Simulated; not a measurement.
# Superlattices: Ga2AsP by DFT and G0W0, part 2 of 2

Wanted: a short ladder of methods on each member of a series (Ga2AsP; superlattices).

PBEsol, HSE06 and G0W0, plane waves, PAW. Known limits of the many-body steps: not at the basis limit; no spin-orbit coupling; coarse k mesh.

So far. Step 13 (Ga2AsP, (GaAs)3(GaP)3 along [001]: PBEsol+SOC): The gap stands −0.08 eV against PBEsol. Step 14 (Ga2AsP, (GaAs)4(GaP)4 along [001]: PBEsol): The gap is direct, at Γ.

The structure was built from a prototype and need not be the compound's stable phase.

### Step 15. Ga2AsP, (GaAs)4(GaP)4 along [001]: G0W0

This step: G0W0 on PBEsol, plane waves, PAW; PAW set soft_1.

input.yaml

```yaml
crystal:
  lattice:
    - [3.9267132076, 0.0, 0.0]
    - [0.0, 3.9267132076, 0.0]
    - [0.0, 0.0, 22.1527784716]
  atoms:
    - { symbol: Ga, position: [0.0, 0.0, 0.0299911296] }
    - { symbol: As, position: [0.5, 0.0, 0.0948201336] }
    - { symbol: Ga, position: [0.5, 0.5, 0.1595617726] }
    - { symbol: As, position: [0.0, 0.5, 0.2244072261] }
    - { symbol: Ga, position: [0.0, 0.0, 0.2892532997] }
    - { symbol: As, position: [0.5, 0.0, 0.3540993733] }
    - { symbol: Ga, position: [0.5, 0.5, 0.4189448268] }
    - { symbol: As, position: [0.0, 0.5, 0.4836864657] }
    - { symbol: Ga, position: [0.0, 0.0, 0.5485154698] }
    - { symbol: P, position: [0.5, 0.0, 0.6086973828] }
    - { symbol: Ga, position: [0.5, 0.5, 0.668944743] }
    - { symbol: P, position: [0.0, 0.5, 0.7290964393] }
    - { symbol: Ga, position: [0.0, 0.0, 0.7892532997] }
    - { symbol: P, position: [0.5, 0.0, 0.84941016] }
    - { symbol: Ga, position: [0.5, 0.5, 0.9095618564] }
    - { symbol: P, position: [0.0, 0.5, 0.9698092166] }
kpoints:
  mp_grid: { grid: [4, 4, 1] }
hamiltonian:
  xc: pbesol
  pseudopotentials: { kind: paw, paw: { folder: soft_1 }, xc_functional: pbe }
scf:
  occupations: { method: fixed }
gw:
  n_empty_bands: 662
  ecut_chi: 90.0
  qp_bands: [v4, c4]
  qp_kpoints: band_edges
  screening: { model: contour_deformation }
```

Command:

```sh
> dft run input.yaml --threads 8 --pin off --max-ram 17510MiB --backend cpu --events-out ev --progress --plain --runs-dir out
```

The job ended after 5 min (8 threads of Arm Neoverse V2, shared host; peak memory 13 GiB).

This step gave:

```
bands summed                                 : 754
RPA ε∞ on this mesh (eigenvalues)            : 18.94, 23.26, 23.26
plane waves in the screening matrix          : 647
G0W0 gap on the mesh                         : 1.629 eV
k of the valence top                         : 0, 0, 0
k of the conduction bottom                   : 0, 0, 0
starting gap on the mesh                     : 0.9868 eV
least direct G0W0 gap on the computed points : 1.629 eV
```

The gap on the mesh goes from 0.99 eV to 1.63 eV, a correction of +0.64 eV, though a band edge has moved to another state.

### Step 16. Ga2AsP, (GaAs)4(GaP)4 along [001]: HSE06

This step: DFT, HSE06, plane waves, PAW; PAW set soft_1.

Changes to input.yaml since step 15:

```diff
@@ -24,12 +24,18 @@
   mp_grid: { grid: [4, 4, 1] }
+  band_path:
+    path:
+      - [0.0, 0.0, 0.0]
+      - [0.0, 0.5, 0.0]
+      - [0.5, 0.5, 0.0]
+      - [0.0, 0.0, 0.5]
+      - [0.0, 0.5, 0.5]
+      - [0.5, 0.5, 0.5]
+    npoints: 1
 hamiltonian:
-  xc: pbesol
-  pseudopotentials: { kind: paw, paw: { folder: soft_1 }, xc_functional: pbe }
+  xc: hse06
+  pseudopotentials: { kind: paw, paw: { folder: soft_1 } }
 scf:
   occupations: { method: fixed }
-gw:
-  n_empty_bands: 662
-  ecut_chi: 90.0
-  qp_bands: [v4, c4]
-  qp_kpoints: band_edges
-  screening: { model: contour_deformation }
+  n_extra_bands: 9
+output:
+  eigenvalues: true
```

Run time: 2 min. Hardware: 8 threads; peak memory 4.7 GiB; 14 min of CPU time.

This step gave:

| Item | Value |
| --- | --- |
| gap | 1.891 eV |
| valence top at | Γ |
| conduction bottom at | Z |
| least direct gap | 1.895 eV |

The gap stands +0.90 eV against PBEsol, and the conduction bottom moves to (0.000, 0.000, 0.500).

### Step 17. Ga2AsP, (GaAs)4(GaP)4 along [001]: PBEsol+SOC

This step: DFT, PBEsol with spin-orbit coupling, plane waves, PAW; PAW set soft_1.

Changes to input.yaml since step 16:

```diff
@@ -23,3 +23,3 @@
 kpoints:
-  mp_grid: { grid: [4, 4, 1] }
+  mp_grid: { grid: [6, 6, 2] }
   band_path:
@@ -34,8 +34,17 @@
 hamiltonian:
-  xc: hse06
-  pseudopotentials: { kind: paw, paw: { folder: soft_1 } }
+  xc: pbesol
+  pseudopotentials: { kind: paw_fr, paw: { folder: soft_1 }, xc_functional: pbe }
 scf:
-  occupations: { method: fixed }
-  n_extra_bands: 9
+  occupations: { method: fermi_dirac, width: 0.02 }
+  n_extra_bands: 18
+magnetization:
+  noncollinear: true
+  spin_orbit: true
 output:
   eigenvalues: true
+  forces: true
+  stress: true
+  write_density: true
+  write_potential: true
+  elf: true
+  volumetric_format: npy
```

Run time: 3.6 min. Hardware: 8 threads; peak memory 9.8 GiB.

Numbers from this step:

| Property | Result |
| --- | --- |
| pressure | -0.01631 GPa |
| gap | 0.9077 eV |
| valence top at | Γ |
| conduction bottom at | Γ |
| least direct gap | 0.9077 eV |

The gap stands −0.09 eV against PBEsol.

### Step 18. The series together

Gaps in eV; G0W0 is the gap on the mesh, lowered by the amount that the mesh misses the start's edges, a rough step that assumes the same correction there; * marks bindings not settled in the k mesh.

```tsv
member	atoms	space group	PBEsol	HSE06	spin-orbit change	G0W0	exciton binding	GW time
Ga2AsP, (GaAs)1(GaP)1 along [001]	4	P-4m2	1.04	1.89	−0.08	1.61	-	31 s
Ga2AsP, (GaAs)2(GaP)2 along [001]	8	P-4m2	1.05	2.06	−0.08	1.80	-	98 s
Ga2AsP, (GaAs)3(GaP)3 along [001]	12	P-4m2	1.03	1.97	−0.08	1.74	-	6.9 min
Ga2AsP, (GaAs)4(GaP)4 along [001]	16	P-4m2	1.00	1.89	−0.09	1.63	-	5 min
```

Where the band-edge states of (GaAs)1(GaP)1 along [001] lie (the cut between layers is rough, so equal layers can differ by a few per cent):

Share of the window's density in each layer, cut midway between layers. Edge layer shares, by row:

```tsv
states	window from the valence top (eV)	GaAs	GaP
valence edge	-0.08 to 0	0.557	0.443
conduction edge	0.99 to 1.12	0.407	0.593
```

Where the band-edge states of (GaAs)2(GaP)2 along [001] lie (the cut between layers is rough, so equal layers can differ by a few per cent):

Share of the window's density in each layer, cut midway between layers. Edge layer shares, by row:

```tsv
states	window from the valence top (eV)	GaAs	GaP
valence edge	-0.08 to 0	0.574	0.426
conduction edge	1 to 1.13	0.502	0.498
```

Where the band-edge states of (GaAs)3(GaP)3 along [001] lie (the cut between layers is rough, so equal layers can differ by a few per cent):

Share of the window's density in each layer, cut midway between layers. Edge layer shares, by row:

```tsv
states	window from the valence top (eV)	GaAs	GaP
valence edge	-0.08 to 0	0.612	0.388
conduction edge	0.98 to 1.11	0.514	0.486
```

Where the band-edge states of (GaAs)4(GaP)4 along [001] lie (the cut between layers is rough, so equal layers can differ by a few per cent):

Share of the window's density in each layer, cut midway between layers. Edge layer shares, by row:

```tsv
states	window from the valence top (eV)	GaAs	GaP
valence edge	-0.08 to 0	0.666	0.334
conduction edge	0.95 to 1.08	0.538	0.462
```

### Step 19. Summary of results

```json
{
  "Ga2AsP, (GaAs)1(GaP)1 along [001]": "PBEsol 1.04, HSE06 1.89, G0W0 1.61 eV",
  "Ga2AsP, (GaAs)2(GaP)2 along [001]": "PBEsol 1.05, HSE06 2.06, G0W0 1.80 eV",
  "Ga2AsP, (GaAs)3(GaP)3 along [001]": "PBEsol 1.03, HSE06 1.97, G0W0 1.74 eV",
  "Ga2AsP, (GaAs)4(GaP)4 along [001]": "PBEsol 1.00, HSE06 1.89, G0W0 1.63 eV"
}
```

G0W0 lies −0.28 to −0.24 eV from HSE06 over the members, a nearly fixed distance. The G0W0 correction on the mesh lies between +0.58 and +0.76 eV, so a single rigid shift would not do. The structures are generated and relaxed with symmetry kept; the mixed members are model cells. Bands and cutoff are finite, so the gap is not at the basis limit. The miss can reach some tenths of an eV and take either sign; the mesh is an error of its own. For (GaAs)1(GaP)1 along [001]: the 4×4×4 mesh is coarse for this cell (its supercell is 16 Å along the shortest edge). The RPA ε∞ on it, from the PBEsol start, is 19.08 and 22.17; such meshes misread the long-range screening, most where the gap is narrow. The many-body steps are scalar-relativistic: spin-orbit coupling is not in them. For (GaAs)2(GaP)2 along [001]: the 4×4×2 mesh is coarse for this cell (its supercell is 16 Å along the shortest edge). The RPA ε∞ on it, from the PBEsol start, is 18.85 and 22.39; such meshes misread the long-range screening, most where the gap is narrow. For (GaAs)3(GaP)3 along [001]: the 4×4×2 mesh is coarse for this cell (its supercell is 16 Å along the shortest edge). The RPA ε∞ on it, from the PBEsol start, is 14.97 and 19.81; such meshes misread the long-range screening, most where the gap is narrow. For (GaAs)4(GaP)4 along [001]: the 4×4×1 mesh is coarse for this cell (its supercell is 16 Å along the shortest edge). The RPA ε∞ on it, from the PBEsol start, is 18.94 and 23.26; such meshes misread the long-range screening, most where the gap is narrow.

[Paths, hosts, dates, memory and timing lines, banners, echoed tables and standing remarks are left out of the program output.]

[Logs are printed without paths, hosts, clocks, repeated set-up lines and the standing remarks that a program may print on its own settings, such as how far it seeks lower states.]

[Runs of the session that timed out or met a known fault of the program may be left out.]

[Cells called generated may have been cut or substituted from an entry of the Crystallography Open Database or the Materials Project.]

[Hosts, paths, dates, database ids (printed as entryN), source tags and the programs' standing remarks are cut or masked in the printed files.]
